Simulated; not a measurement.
# BiP (buckled honeycomb monolayer): band edges against the vacuum level, part 2 of 2

How far do hybrids and GW move each band edge of BiP (buckled honeycomb monolayer) on an absolute scale?

Density functionals and G0W0, plane waves, PAW, Coulomb interaction cut off across the vacuum. Known limits of the many-body steps: not at the basis limit; coarse mesh for a sheet; no spin-orbit coupling.

So far. Step 4 (HSE06, 6×6×1 mesh): The gap stands +0.61 eV against PBEsol. Step 5 (PBE0, 6×6×1 mesh): The gap stands +1.24 eV against PBEsol.

### Step 6. G0W0@PBEsol, 115 bands, 6×6×1 mesh

G0W0 replaces the xc potential by the self-energy, built once from these orbitals. Only a window of levels is corrected, while the sums run over the empty bands that the input names. This step takes PAW set soft_1 files.

This step: G0W0 on PBEsol, plane waves, PAW; PAW set soft_1.

File input.yaml:

```yaml
crystal:
  lattice:
    - [3.8173747469, 0.0, 0.0]
    - [-1.9086873734, 3.3059435066, 0.0]
    - [0.0, 0.0, 26.2]
  atoms:
    - { symbol: P, position: [0.3333333333, 0.6666666667, 0.4718319318] }
    - { symbol: Bi, position: [0.6666666667, 0.3333333333, 0.5281680682] }
  periodic: [true, true, false]
kpoints:
  mp_grid: { grid: [6, 6, 1] }
hamiltonian:
  xc: pbesol
  pseudopotentials: { kind: paw, paw: { folder: soft_1 }, xc_functional: pbe }
scf:
  occupations: { method: fixed }
gw:
  n_empty_bands: 105
  ecut_chi: 27.0
  qp_bands: [v2, c2]
  qp_kpoints: band_edges
  screening: { model: contour_deformation }
```

The run is started by

```bash
$ dft run input.yaml --threads 4 --pin off --max-ram 17510MiB --backend cpu --events-out ev --progress --plain --runs-dir out
```

Numbers of over 12 decimals in the logs are rounded to 6 here.

Log:

```text
[...]
Crystal: 2 atoms, lattice volume = 330.645 Å³
Basis set: ecut = 420 eV, 6459 PW (Γ)
Bands: 14, of which v1, the nominal top of the filled ones, is band 10 counted from 1 (9 counted from 0)
Symmetry: 6 space group operations
[...]
k-points: 7 of 36 (time reversal used)
[...]
1    12     -1.6063    -7.5906    -3.1893   -11.5423  0.7185    -0.8213    -0.8439  root
[...]
6     9     -7.0377   -15.1184     2.3792   -12.6670  0.6562    -7.1099    -7.1099  root
     6    10     -6.9425   -15.0567     2.0530   -12.9192  0.6843    -7.0273    -7.0269  root
     6    11     -3.3569    -7.4131    -2.8660   -10.9353  0.7221    -2.6782    -2.7008  root
     6    12     -1.4358    -7.1348    -3.5476   -11.3693  0.6884    -0.7422    -0.7490  root
[key lines of the parts left out:]
SCF converged after 9 iterations
Free energy (F): -12983.855561 eV
Fermi energy:    -5.146339 eV
```

Elapsed: 19 s, on 4 threads of Arm Neoverse V1, shared host; peak memory 0.99 GiB.

Numbers from this step:

- bands summed: 115
- plane waves in the screening matrix: 113
- G0W0 gap on the mesh: 1.940 eV
- k of the valence top: 0, 0, 0
- k of the conduction bottom: 0, 0.3333, 0
- starting gap on the mesh: 1.439 eV
- least direct G0W0 gap on the computed points: 2.168 eV

The gap on the mesh goes from 1.44 eV to 1.94 eV, a correction of +0.50 eV. Between the two edge states, bare exchange in place of the xc potential would open the gap by 4.56 eV, and correlation takes back 4.06 eV.

### Step 7. G0W0@PBEsol, 307 bands, 6×6×1 mesh

Bands and screening cutoff are moved together, since each hides the error of the other.

Changes to input.yaml since step 6:

```diff
@@ -17,4 +17,4 @@
 gw:
-  n_empty_bands: 105
-  ecut_chi: 27.0
+  n_empty_bands: 297
+  ecut_chi: 54.0
   qp_bands: [v2, c2]
```

Log:

```text
[...]
Crystal: 2 atoms, lattice volume = 330.645 Å³
Basis set: ecut = 420 eV, 6459 PW (Γ)
Bands: 14, of which v1, the nominal top of the filled ones, is band 10 counted from 1 (9 counted from 0)
Symmetry: 6 space group operations
[...]
k-points: 7 of 36 (time reversal used)
[...]
1    12     -1.6063    -7.5906    -3.4233   -11.5423  0.7122    -1.0741    -1.0779  root
[...]
6     9     -7.0377   -15.1184     2.1426   -12.6670  0.6524    -7.3563    -7.3465  root
     6    10     -6.9425   -15.0567     1.7855   -12.9192  0.6808    -7.3013    -7.2945  root
     6    11     -3.3569    -7.4131    -3.0516   -10.9353  0.7184    -2.8761    -2.8863  root
     6    12     -1.4358    -7.1348    -3.7670   -11.3693  0.6836    -0.9691    -0.9683  root
[key lines of the parts left out:]
SCF converged after 9 iterations
Free energy (F): -12983.855561 eV
Fermi energy:    -5.146339 eV
```

Run time: 84 s. Hardware: 4 threads; peak memory 2.6 GiB.

This step gave:

```yaml
bands_summed: 307
plane_waves_in_the_screening_matrix: 283
g0w0_gap_on_the_mesh: 2.090 eV
k_of_the_valence_top: 0, 0, 0
k_of_the_conduction_bottom: 0, 0.3333, 0
starting_gap_on_the_mesh: 1.439 eV
least_direct_g0w0_gap_on_the_computed_points: 2.292 eV
```

Against the run with 6×6×1 mesh, 105 empty bands, screening to 27 eV, PAW set soft_1 files, the gap moves by +0.15 eV.

### Step 8. G0W0@PBEsol, 651 bands, 6×6×1 mesh

Changes to input.yaml since step 7:

```diff
@@ -16,5 +16,6 @@
   occupations: { method: fixed }
+  convergence: { dr2_threshold: 1.0e-10 }
 gw:
-  n_empty_bands: 297
-  ecut_chi: 54.0
+  n_empty_bands: 641
+  ecut_chi: 90.0
   qp_bands: [v2, c2]
```

Log:

```text
[...]
Crystal: 2 atoms, lattice volume = 330.645 Å³
Basis set: ecut = 420 eV, 6459 PW (Γ)
Bands: 14, of which v1, the nominal top of the filled ones, is band 10 counted from 1 (9 counted from 0)
Symmetry: 6 space group operations
[...]
k-points: 7 of 36 (time reversal used)
[...]
1    12     -1.6062    -7.5904    -3.5917   -11.5421  0.7247    -1.2395    -1.2463  root
[...]
6     9     -7.0376   -15.1183     1.9744   -12.6670  0.6421    -7.5360    -7.5145  root
     6    10     -6.9424   -15.0567     1.6033   -12.9192  0.6786    -7.4947    -7.4766  root
     6    11     -3.3568    -7.4131    -3.1825   -10.9353  0.7170    -3.0122    -3.0172  root
     6    12     -1.4357    -7.1348    -3.9177   -11.3693  0.6890    -1.1150    -1.1190  root
[key lines of the parts left out:]
SCF converged after 12 iterations
Free energy (F): -12983.855561 eV
Fermi energy:    -5.146236 eV
```

The job ended after 7.2 min (4 threads; peak memory 7.3 GiB; 28 min of CPU time).

This step gave:

```
bands summed                                 : 651
plane waves in the screening matrix          : 587
G0W0 gap on the mesh                         : 2.195 eV
k of the valence top                         : 0, 0, 0
k of the conduction bottom                   : 0, 0.3333, 0
starting gap on the mesh                     : 1.439 eV
least direct G0W0 gap on the computed points : 2.364 eV
```

Against the run with 6×6×1 mesh, 297 empty bands, screening to 54 eV, PAW set soft_1 files, the gap moves by +0.10 eV.

### Step 9. Edges on one scale

Energies in eV below the vacuum level of the top face. Times are wall times on 4 threads of Arm Neoverse V1, shared host, good to a factor of about two.

| level | mesh | ionisation potential | electron affinity | difference | time |
| --- | --- | --- | --- | --- | --- |
| PBEsol | 6×6×1 | 4.45 | 3.02 | 1.43 | 3.1 s |
| r2SCAN | 9×9×1 | 4.57 | 2.81 | 1.75 | 8.1 s |
| HSE06 | 6×6×1 | 4.73 | 2.70 | 2.04 | 56 s |
| PBE0 | 6×6×1 | 5.05 | 2.38 | 2.67 | 56 s |
| G0W0@PBEsol, 115 bands | 6×6×1 | 4.28 | 2.34 | 1.94 | 19 s |
| G0W0@PBEsol, 307 bands | 6×6×1 | 4.63 | 2.54 | 2.09 | 84 s |
| G0W0@PBEsol, 651 bands | 6×6×1 | 4.88 | 2.68 | 2.19 | 7.2 min |

### Step 10. Summary of results

```json
{
 "PBEsol": "IP 4.45 eV, EA 3.02 eV",
 "r2SCAN": "IP 4.57 eV, EA 2.81 eV",
 "HSE06": "IP 4.73 eV, EA 2.70 eV",
 "PBE0": "IP 5.05 eV, EA 2.38 eV",
 "G0W0@PBEsol, 651 bands (short of the band limit)": "IP 4.88 eV, EA 2.68 eV",
 "estimated G0W0 limit": "IP 5.10 eV, EA 2.81 eV",
 "known limits": "not at the basis limit; coarse mesh for a sheet; no spin-orbit coupling"
}
```

From 115 to 651 bands the ionisation potential grows by +0.60 eV while the gap changes by +0.26 eV. A line in one over the bands estimates limits of 5.10 eV and 2.81 eV; the pair below gives 4.84 eV for the first, so the estimate is still climbing and is likely low. Against PBEsol, G0W0 at that limit moves the valence edge by −0.65 eV and the conduction edge by +0.21 eV. The sheet has a dipole: the vacuum levels of its two faces differ (by 1.39 eV in one of the runs), so the bottom face's values shift. Absolute G0W0 levels, the valence edge above all, usually converge more slowly with bands than the gap, and all values hold for this one mesh. Where an edge is built on 6p states of lead, bismuth or thallium, scalar-relativistic gaps usually stand too wide, by a few tenths to over one eV. The mesh in the plane is coarse for a sheet; gap and any exciton binding can still move on denser ones. The many-body steps are scalar-relativistic: spin-orbit coupling is not in them.

[Paths, hosts, dates, memory and timing lines, banners, echoed tables and standing remarks are left out of the program output.]

[Logs are printed without paths, hosts, clocks, repeated set-up lines and the standing remarks that a program may print on its own settings, such as how far it seeks lower states.]

[Runs of the session that timed out or met a known fault of the program may be left out.]

[Cells called generated may have been cut or substituted from an entry of the Crystallography Open Database or the Materials Project.]

[Hosts, paths, dates, database ids (printed as entryN), source tags and the programs' standing remarks are cut or masked in the printed files.]
